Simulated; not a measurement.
# The silicene bilayer (AB) under a gate

How does the silicene bilayer (AB) take up charge from its gate?

Method: plane-wave DFT, r2SCAN-D4, built-in PAW.

## Step 1: Starting point

The cell holds 4 atoms: 4 Si. Cell: a = 3.870 Å, b = 3.870 Å, c = 38.800 Å, α = 90.0°, β = 90.0°, γ = 120.0°. Regions: layer 1: silicene, 2 atoms (2 Si); layer 2: silicene, 2 atoms (2 Si). Vacuum lies along c.

## Step 2: Relaxation

The starting cell is a guess, so the in-plane lattice and the atoms are relaxed first, with the slab cut off from its images along the normal.

Contents of input.yaml:

```yaml
crystal:
  lattice:
    - [3.87, 0.0, 0.0]
    - [-1.935, 3.3515183126, 0.0]
    - [0.0, 0.0, 38.8000000004]
  atoms:
    - { symbol: Si, position: [0.6666666667, 0.3333333333, 0.449742268] }
    - { symbol: Si, position: [0.3333333333, 0.6666666667, 0.4613402062] }
    - { symbol: Si, position: [0.0, 0.0, 0.5386597938] }
    - { symbol: Si, position: [0.6666666667, 0.3333333333, 0.550257732] }
  periodic: [true, true, false]
kpoints:
  mp_grid: { grid: [12, 12, 1] }
hamiltonian:
  xc: r2scan
  dispersion: d4
scf:
  occupations: { method: fermi_dirac, width: 0.05 }
  convergence: { dr2_threshold: 1.0e-09 }
relax:
  f_tol: 0.004
  max_steps: 90
  cell: {}
output:
  write_potential: true
  write_density: true
  volumetric_format: npy
```

On the command line:

```bash
dft run input.yaml --threads 4 --pin off --max-ram 12288MiB --backend cpu --events-out ev --progress --plain --runs-dir out
```

Numbers of over 12 decimals in the logs are rounded to 6 here.

The program printed:

```text
Warning: relax.cell: scf.convergence.dr2_threshold = 1e-9 eV is looser than the 2.07028621612e-10 eV advised for a relaxation that steers and ends on the stress (1e-10 eV for each atom of the cell: 4, times the square of relax.cell.stress_2d_tol = 0.05 N/m over 13.9 Å (the atoms' height at the walk's start and 5 Å past either face), 3.597e-2 GPa, over a crystal's default 0.05). What an SCF threshold leaves in a stress goes as its square root, and in the free energy as the threshold itself, and one threshold admits the most on a small cell: [figures from the program's tests cut] Set scf.convergence.dr2_threshold to 2.07028621612e-10 eV or tighter. [rest of the remark cut]
Engine: dft, aarch64-unknown-linux-gnu
Pseudopotentials: kind: paw
Pseudopotential: Si, paw, valence charge 4, recommended cutoff 500 eV (meta_gga), Si.paw
Functional definition: r2SCAN
  parameter k0 = 0.174
  parameter k1 = 0.065
  parameter a1 = 4.9479
  exchange = r2scan_x(k0 = k0, k1 = k1, a1 = a1)
  correlation = r2scan_c
Crystal: 4 atoms, lattice volume = 503.251 Å³
Basis set: ecut = 500 eV, 12687 PW (Γ), exchange–correlation on 120×120×1152 points (64 copies of the dense FFT grid, shifted against one another)
Bands: 12, of which v1, the nominal top of the filled ones, is band 8 counted from 1 (7 counted from 0)
Symmetry: 12 space group operations
Space group: P-3m1 (ITA 164), of the structure as read, at distance tolerance 8.0e-5 Å
k-points: 19 of 144
Non-local potential: Si, projectors of the file, l = 0: 2, l = 1: 2, l = 2: 2
PAW form: soft (Blöchl's): semilocal exchange-correlation on the pseudo side does not see the compensation charge
PAW frozen core: Si, regenerated for the run's functional (the file was generated under x = pbe(κ = 0.804, μ = 0.219515), c = pbe(β = 0.066725))
PAW one-centre angular grid: Si, 302 points (default); XC on 160 Gauss nodes
Initial density: superposition of atomic densities (neutral atoms: chi_scale 0, normalization atom), corrected by the library's trained network
Initial wavefunctions: pseudopotential atomic-orbital guess
Functional: x = r2scan, c = r2scan; τ floored in thin density (d = 2e-4 eV/Å³)
SCF iter   1: F=—  HF=-2553.847297 eV  |F-HF|=—  |Δ(HF+E_count)|=         —  Δρ=2.50e-3  dr2=5.90e-2  dr2_τ=2.02e-2  ethr=1.77e-3  ⟨swp⟩=13.2  Hψ=2769  notcnv=0
preconditioner: auto → LDOS  [insulator: Δε(μ)=0.579 eV  Ē_g=7.537 eV  σ=0.050 eV  W_gap=0.71  n_scr=18 (ndim 8)  ℏωp=6.6 eV  f_vac=0.774  D(μ)=0.45/eV (n_scr^D=4)  ε∞_Penn≈1.8  β→1.0]
SCF iter   2: F=—  HF=-2553.885009 eV  |F-HF|=—  |Δ(HF+E_count)|=   3.77e-2  Δρ=1.75e-3  dr2=9.43e-2  dr2_τ=2.32e-4  ethr=3.69e-4  ⟨swp⟩=4.7  Hψ=821  notcnv=0
SCF iter   3: F=—  HF=-2553.867431 eV  |F-HF|=—  |Δ(HF+E_count)|=   1.76e-2  Δρ=5.03e-4  dr2=4.34e-3  dr2_τ=1.24e-5  ethr=3.69e-4  ⟨swp⟩=3.4  Hψ=499  notcnv=0
SCF iter   4: F=—  HF=-2553.867149 eV  |F-HF|=—  |Δ(HF+E_count)|=   2.82e-4  Δρ=1.04e-4  dr2=8.40e-5  dr2_τ=4.86e-7  ethr=2.71e-5  ⟨swp⟩=3.1  Hψ=462  notcnv=0
SCF iter   5: F=—  HF=-2553.867165 eV  |F-HF|=—  |Δ(HF+E_count)|=   1.57e-5  Δρ=1.91e-5  dr2=2.00e-6  dr2_τ=3.44e-8  ethr=5.25e-7  ⟨swp⟩=2.7  Hψ=456  notcnv=0
SCF iter   6: F=—  HF=-2553.867126 eV  |F-HF|=—  |Δ(HF+E_count)|=   3.85e-5  Δρ=4.72e-6  dr2=1.75e-7  dr2_τ=1.92e-9  ethr=1.25e-8  ⟨swp⟩=3.3  Hψ=487  notcnv=0
SCF iter   7: F=—  HF=-2553.867127 eV  |F-HF|=—  |Δ(HF+E_count)|=   2.24e-7  Δρ=8.06e-7  dr2=5.54e-9  dr2_τ=6.10e-11  ethr=1.09e-9  ⟨swp⟩=2.9  Hψ=453  notcnv=0
SCF iter   8: F=-2553.867127 eV  HF=-2553.867127 eV  |F-HF|=3.47e-10  |Δ(HF+E_count)|=   5.08e-9  Δρ=1.93e-7  dr2=2.83e-10  dr2_τ=2.40e-12  ethr=6.25e-12  ⟨swp⟩=13.3  Hψ=2132  notcnv=0
SCF 1 converged in 8 iterations: F = -2553.867127 eV  dr2 = 2.83e-10
  greatest PAW one-centre occupation: 0.661 electrons in one spin orbital (limit 2), on the Si atom at site 3 (counted from 0), in its partial waves of l = 0
relax step   1: F+E_penalty+E_count = -2553.86712663 eV  Δ(F+E_penalty+E_count) = +0.000e0 eV  max|allowed force component| = 1.472e-1 eV/Å  Δτ_max = 0.0000 Å  P = -1.752 N/m  Ω = 503.251 Å³  fix = [c, alpha, beta]  reactions: c -0.000 N/m  (8 SCF iters, accepted)
Crystal: 4 atoms, lattice volume = 498.027 Å³
Basis set: ecut = 500 eV, 12423 PW (Γ), exchange–correlation on 120×120×1152 points (64 copies of the dense FFT grid, shifted against one another)
Initial density: handed on by an earlier stage of this run
Initial wavefunctions: those handed on with the density
iter 1 solved again at ethr=1.71e-3 eV; its pass at ethr=3.10e-3 eV (dr2=2.73e-1 eV) is discarded
SCF iter   1: F=—  HF=-2553.918097 eV  |F-HF|=—  |Δ(HF+E_count)|=         —  Δρ=5.11e-3  dr2=2.77e-1  dr2_τ=1.64e-2  ethr=1.71e-3  ⟨swp⟩=1.5  Hψ=2895  notcnv=0
preconditioner: auto → LDOS  [insulator: Δε(μ)=0.399 eV  Ē_g=7.543 eV  σ=0.050 eV  W_gap=0.53  n_scr=18 (ndim 8)  ℏωp=6.7 eV  f_vac=0.754  D(μ)=0.31/eV (n_scr^D=4)  ε∞_Penn≈1.8  β→1.0]
SCF iter   2: F=—  HF=-2554.102681 eV  |F-HF|=—  |Δ(HF+E_count)|=   1.85e-1  Δρ=5.24e-3  dr2=1.06e0  dr2_τ=1.49e-3  ethr=1.71e-3  ⟨swp⟩=5.5  Hψ=790  notcnv=0  recentre
SCF iter   3: F=—  HF=-2553.902910 eV  |F-HF|=—  |Δ(HF+E_count)|=   2.00e-1  Δρ=2.04e-3  dr2=2.90e-2  dr2_τ=5.66e-5  ethr=1.71e-3  ⟨swp⟩=4.3  Hψ=644  notcnv=0
SCF iter   4: F=—  HF=-2553.905501 eV  |F-HF|=—  |Δ(HF+E_count)|=   2.59e-3  Δρ=3.23e-4  dr2=2.27e-3  dr2_τ=1.06e-5  ethr=1.81e-4  ⟨swp⟩=3.5  Hψ=545  notcnv=0  defer=1
SCF iter   5: F=—  HF=-2553.905102 eV  |F-HF|=—  |Δ(HF+E_count)|=   3.99e-4  Δρ=6.88e-5  dr2=1.21e-4  dr2_τ=4.78e-7  ethr=1.42e-5  ⟨swp⟩=2.7  Hψ=439  notcnv=0
SCF iter   6: F=—  HF=-2553.905095 eV  |F-HF|=—  |Δ(HF+E_count)|=   6.39e-6  Δρ=1.62e-5  dr2=1.93e-6  dr2_τ=1.42e-8  ethr=7.55e-7  ⟨swp⟩=2.8  Hψ=418  notcnv=0
SCF iter   7: F=—  HF=-2553.905056 eV  |F-HF|=—  |Δ(HF+E_count)|=   3.93e-5  Δρ=2.29e-6  dr2=6.10e-8  dr2_τ=4.06e-10  ethr=1.21e-8  ⟨swp⟩=3.2  Hψ=491  notcnv=0
SCF iter   8: F=—  HF=-2553.905056 eV  |F-HF|=—  |Δ(HF+E_count)|=   4.74e-8  Δρ=5.14e-7  dr2=8.39e-9  dr2_τ=2.07e-11  ethr=3.81e-10  ⟨swp⟩=3.3  Hψ=496  notcnv=0
SCF iter   9: F=-2553.905056 eV  HF=-2553.905056 eV  |F-HF|=5.64e-11  |Δ(HF+E_count)|=  6.69e-10  Δρ=8.10e-8  dr2=1.14e-10  dr2_τ=2.33e-13  ethr=6.25e-12  ⟨swp⟩=9.8  Hψ=1970  notcnv=0
SCF 2 converged in 9 iterations: F = -2553.905056 eV  dr2 = 1.14e-10
[...]
SCF iter   2: F=—  HF=-2553.908397 eV  |F-HF|=—  |Δ(HF+E_count)|=   2.80e-3  Δρ=4.04e-4  dr2=6.31e-3  dr2_τ=9.31e-6  ethr=1.10e-5  ⟨swp⟩=3.1  Hψ=529  notcnv=0  recentre
SCF iter   3: F=—  HF=-2553.907293 eV  |F-HF|=—  |Δ(HF+E_count)|=   1.10e-3  Δρ=2.00e-4  dr2=5.08e-4  dr2_τ=8.18e-7  ethr=1.10e-5  ⟨swp⟩=3.3  Hψ=482  notcnv=0
SCF iter   4: F=—  HF=-2553.907231 eV  |F-HF|=—  |Δ(HF+E_count)|=   6.27e-5  Δρ=1.84e-5  dr2=2.08e-6  dr2_τ=3.11e-8  ethr=3.17e-6  ⟨swp⟩=2.8  Hψ=402  notcnv=0
SCF iter   5: F=—  HF=-2553.907193 eV  |F-HF|=—  |Δ(HF+E_count)|=   3.80e-5  Δρ=5.62e-6  dr2=1.41e-7  dr2_τ=2.10e-9  ethr=1.30e-8  ⟨swp⟩=3.2  Hψ=523  notcnv=0
SCF iter   6: F=—  HF=-2553.907193 eV  |F-HF|=—  |Δ(HF+E_count)|=   1.14e-7  Δρ=1.80e-6  dr2=1.21e-8  dr2_τ=1.02e-10  ethr=8.83e-10  ⟨swp⟩=2.9  Hψ=453  notcnv=0
SCF iter   7: F=-2553.907193 eV  HF=-2553.907193 eV  |F-HF|=2.86e-10  |Δ(HF+E_count)|=   2.20e-8  Δρ=1.75e-7  dr2=1.46e-10  dr2_τ=5.40e-12  ethr=6.25e-12  ⟨swp⟩=10.5  Hψ=2183  notcnv=0
SCF 3 converged in 7 iterations: F = -2553.907193 eV  dr2 = 1.46e-10
  greatest PAW one-centre occupation: 0.662 electrons in one spin orbital (limit 2), on the Si atom at site 3 (counted from 0), in its partial waves of l = 0
relax step   3: F+E_penalty+E_count = -2553.90719266 eV  Δ(F+E_penalty+E_count) = -2.136e-3 eV  max|allowed force component| = 2.494e-2 eV/Å  Δτ_max = 0.0180 Å  P = +0.264 N/m  Ω = 494.216 Å³  energy of the carried Pulay correction = +6.721e-5 eV  fix = [c, alpha, beta]  reactions: c +0.000 N/m  (7 SCF iters, accepted)
[...]
relax step   4: F+E_penalty+E_count = -2553.90395627 eV  Δ(F+E_penalty+E_count) = +3.236e-3 eV  max|allowed force component| = 6.902e-2 eV/Å  Δτ_max = 0.0514 Å  P = +0.169 N/m  Ω = 498.229 Å³  energy of the carried Pulay correction = +3.721e-5 eV  fix = [c, alpha, beta]  (8 SCF iters, rejected (line search))
[...]
relax step   5: F+E_penalty+E_count = -2553.90826709 eV  Δ(F+E_penalty+E_count) = -1.074e-3 eV  max|allowed force component| = 8.967e-3 eV/Å  Δτ_max = 0.0227 Å  P = +0.012 N/m  Ω = 496.737 Å³  energy of the carried Pulay correction = +4.833e-5 eV  fix = [c, alpha, beta]  reactions: c +0.000 N/m  (8 SCF iters, accepted)
[...]
relax step   6: F+E_penalty+E_count = -2553.90832684 eV  Δ(F+E_penalty+E_count) = -5.976e-5 eV  max|allowed force component| = 3.820e-4 eV/Å  Δτ_max = 0.0039 Å  P = -0.002 N/m  Ω = 496.523 Å³  energy of the carried Pulay correction = +4.993e-5 eV  fix = [c, alpha, beta]  reactions: c -0.000 N/m  (6 SCF iters, accepted)
Initial wavefunctions: pseudopotential atomic-orbital guess (no wavefunctions were taken with the density)
iter 1 solved again at ethr=5.02e-7 eV; its pass at ethr=3.10e-3 eV (dr2=8.04e-5 eV) is discarded
SCF iter   1: F=—  HF=-2553.908315 eV  |F-HF|=—  |Δ(HF+E_count)|=         —  Δρ=2.28e-6  dr2=2.76e-9  dr2_τ=4.70e-9  ethr=5.02e-7  ⟨swp⟩=5.5  Hψ=3807  notcnv=0
eigensolver tolerance schedule: the retry pair's looser diagonalisation over-reported the residual by 29070.76 of it (diagonalisation noise at an unbounded share of the residual, at the tolerance the schedule requests for it); recorded, not acted on — ethr = c·dr2/N_el stays at c = 1.0e-1
preconditioner: auto → LDOS  [insulator: Δε(μ)=0.491 eV  Ē_g=7.601 eV  σ=0.050 eV  W_gap=0.54  n_scr=18 (ndim 8)  ℏωp=6.7 eV  f_vac=0.759  D(μ)=0.32/eV (n_scr^D=4)  ε∞_Penn≈1.8  β→1.0]
SCF iter   2: F=—  HF=-2553.908274 eV  |F-HF|=—  |Δ(HF+E_count)|=   4.12e-5  Δρ=4.47e-7  dr2=8.28e-10  dr2_τ=1.03e-11  ethr=6.25e-12  ⟨swp⟩=13.6  Hψ=2818  notcnv=0
SCF iter   3: F=-2553.908274 eV  HF=-2553.908274 eV  |F-HF|=1.49e-10  |Δ(HF+E_count)|=  5.05e-11  Δρ=1.40e-7  dr2=4.46e-11  dr2_τ=1.37e-12  ethr=5.18e-12  ⟨swp⟩=7.1  Hψ=1535  notcnv=0
SCF 7 converged in 3 iterations: F = -2553.908274 eV  dr2 = 4.46e-11
relax step   7: F+E_penalty+E_count = -2553.90827354 eV  Δ(F+E_penalty+E_count) = +5.330e-5 eV  max|allowed force component| = 3.794e-4 eV/Å  Δτ_max = 0.0000 Å  P = -0.001 N/m  Ω = 496.523 Å³  fix = [c, alpha, beta]  reactions: c -0.000 N/m  stress off target by 1.13e-3 N/m on what of the cell is left free  SCF on the basis re-selected at this cell (its energy is not comparable with the rows above)  (3 SCF iters)
basis re-selected at this cell: Δ(F+E_penalty+E_count) = +5.330e-5 eV, ΔP = +0.001 N/m vs the last step (what re-selecting the basis moved, of the pressure what is left beyond the Pulay correction that the steps carried, after the strain that the cell walked since its last selection, with what the two solves' SCF thresholds leave and, on support functions, any second-order correction that the steps lacked; it is no m [...]
WARN: The output density's exchange-correlation potential varies sharply where the density is thin. Do not read a vacuum level from v_tot or v_xc, or from such a field of the output density. On a cell that repeats whose density bears no net charge and no dipole along the vacuum's axis use v_es (v_loc + v_h of the components); under efield.dipole_correction with no amplitude use v_es + v_field, which holds any externa [...]
SCF converged after 3 iterations
Free energy (F): -2553.908274 eV
Harris-Foulkes:  -2553.908274 eV  (|F-HF|=1.49e-10)
Internal energy: -2553.905721 eV  (E = F + TS)
E sigma→0 (E₀):  -2553.906997 eV
Entropy (-TS):   -0.002552 eV (-0.638 meV/atom)
Fermi energy:    -4.830002 eV
--- Per-component energies (eV) ---
  E_band       = -160.021745
  E_kinetic    = 156.949400
  E_local      = -13529.856360  (includes V_loc(G=0)·N_el)
  E_nonlocal   = 101.114898
  E_hartree    = 6654.055014
  E_xc         = -202.774776
  E_vxc        = -194.863215  (∫ρ·V_xc dr)
  E_paw        = -2077.710932  (= ΣΔE_a)
  E_vpaw       = -9.589609  (= ΣTr[D̂ρ^β])
  E_aug_tail   = 0.000018  (compensation charges beyond the density's cutoff)
  E_vtau       = 8.112995  (kinetic-family band-sum trace: ∫τ·v_τ [+ j·A + Jᵃ·Aᵃ] dr)
  E_ewald      = 6345.018390
  E_disp       = -0.395641  (pairwise vdW)
  E_core_change = -0.305732  (= ΣΔE_core)
  E_smearing   = -0.002552  (= −TS)
  E_closure    = -0.000000  (closes the sum)
  Σ components = -2553.908274   (vs F -2553.908274, Δ=0.00e0)
--- Forces (eV/Å), atoms counted from 1 ---
  atom   1  Si     0.00000000    -0.00000000    -0.00037938
  atom   2  Si    -0.00000000     0.00000000     0.00028528
  atom   3  Si     0.00000000    -0.00000000    -0.00028528
  atom   4  Si     0.00000000     0.00000000     0.00037938
  max |Σ_I F_I| component: 1.85e-17 eV/Å
--- 2D stress c σ (N/m, compression-positive) ---
       -0.001135      -0.000000       0.000000
       -0.000000      -0.001135       0.000000
        0.000000       0.000000      -0.000000
  P = ½ c Tr σ = -0.0011 N/m
--- Band table (eV; the first three rows and the last of 19) ---
  k-point 0: bands = [... 4 lower, -6.1627, -6.1627, -6.1088, -6.1088, -2.3980, -2.1905, -1.9629, -1.6985]
  k-point 1: bands = [... 4 lower, -6.7969, -6.6651, -6.3379, -6.2427, -2.1479, -1.9285, -1.8956, -1.5088]
  k-point 2: bands = [... 4 lower, -7.9492, -6.9084, -6.7146, -6.5758, -2.5489, -2.2155, -1.8361, -0.6291]
  k-point 18: bands = [... 4 lower, -9.5678, -9.5678, -5.2315, -4.8385, -4.8385, -4.2468, -0.2337, -0.2337]
  the weakly bound empty levels are not read free of the cell's end (no_gap_told)
--- Relaxed structure (6 steps of the walk, 5 accepted, 1 SCFs on fresh bases) ---
  F+E_penalty+E_count = -2553.90827354 eV   max|allowed force component| = 3.794e-4 eV/Å   (the final SCF, on the basis selected at the relaxed cell)
  cell:  # Å, volume = 496.5232 Å³
    - [3.844046, 0, 0]
    - [-1.922023, 3.329041, 0]
    - [0, 0, 38.8000000004]
  atoms:
    - { symbol: Si, position: [0.666667, 0.333333, 0.445406] }
    - { symbol: Si, position: [0.333333, 0.666667, 0.456254] }
    - { symbol: Si, position: [-1.4610033758924558e-18, 1.387778780943004e-17, 0.543746] }
    - { symbol: Si, position: [0.666667, 0.333333, 0.554594] }
```

The job ended after 48 s (4 threads of Arm Neoverse V1, shared host; peak memory 1.8 GiB; 3.1 min of CPU time).

Step by step:

| step | energy less that of the first step (eV) | largest force component (eV/Å) | volume (Å³) |
| --- | --- | --- | --- |
| 1 | 0.0000 | 0.1472 | 503.25 |
| 2 | -0.0379 | 0.0745 | 498.03 |
| 3 | -0.0401 | 0.0249 | 494.22 |
| 4 | -0.0368 | 0.0690 | 498.23 |
| 5 | -0.0411 | 0.0090 | 496.74 |
| 6 | -0.0412 | 0.0004 | 496.52 |
| 7* | -0.0411 | 0.0004 | 496.52 |

Relaxation steps marked * repeat the geometry before them on a plane-wave basis chosen anew for their cell, so energy and pressure can jump there. Relaxation step 4 was tried and not accepted.

Forces are held to the 12 operations that the run works with; a distortion that breaks them can't arise in this run.

| cell as run | before | after | change |
| --- | --- | --- | --- |
| a (Å) | 3.870 | 3.844 | -0.7 % |
| b (Å) | 3.870 | 3.844 | -0.7 % |

The atoms that moved most (Å, along periodic axes as changes of fractional coordinates times the final cell, across vacuum about the mean position):

| atom | dx | dy | dz | length |
| --- | --- | --- | --- | --- |
| Si2 | 0.000 | 0.000 | -0.197 | 0.197 |
| Si3 | 0.000 | 0.000 | 0.197 | 0.197 |
| Si4 | 0.000 | 0.000 | 0.168 | 0.168 |
| Si1 | 0.000 | 0.000 | -0.168 | 0.168 |

Numbers from this step:

| Quantity | Value |
| --- | --- |
| energy at zero smearing | -2553.9070 eV |

The lattice constant a goes from 3.870 to 3.844 Å.

(Continued in part 2 of 5.)

[Logs are printed without paths, hosts, clocks, repeated set-up lines and the standing remarks that a program may print on its own settings, such as how far it seeks lower states.]

[Hosts, paths, dates, database ids (printed as entryN), source tags and the programs' standing remarks are cut or masked in the printed files.]

[Maps of the electrostatic potential energy from the program leave out the sawtooth potential of an applied field or a dipole correction, so their vacuum need not be flat; planar profiles and work functions include it.]
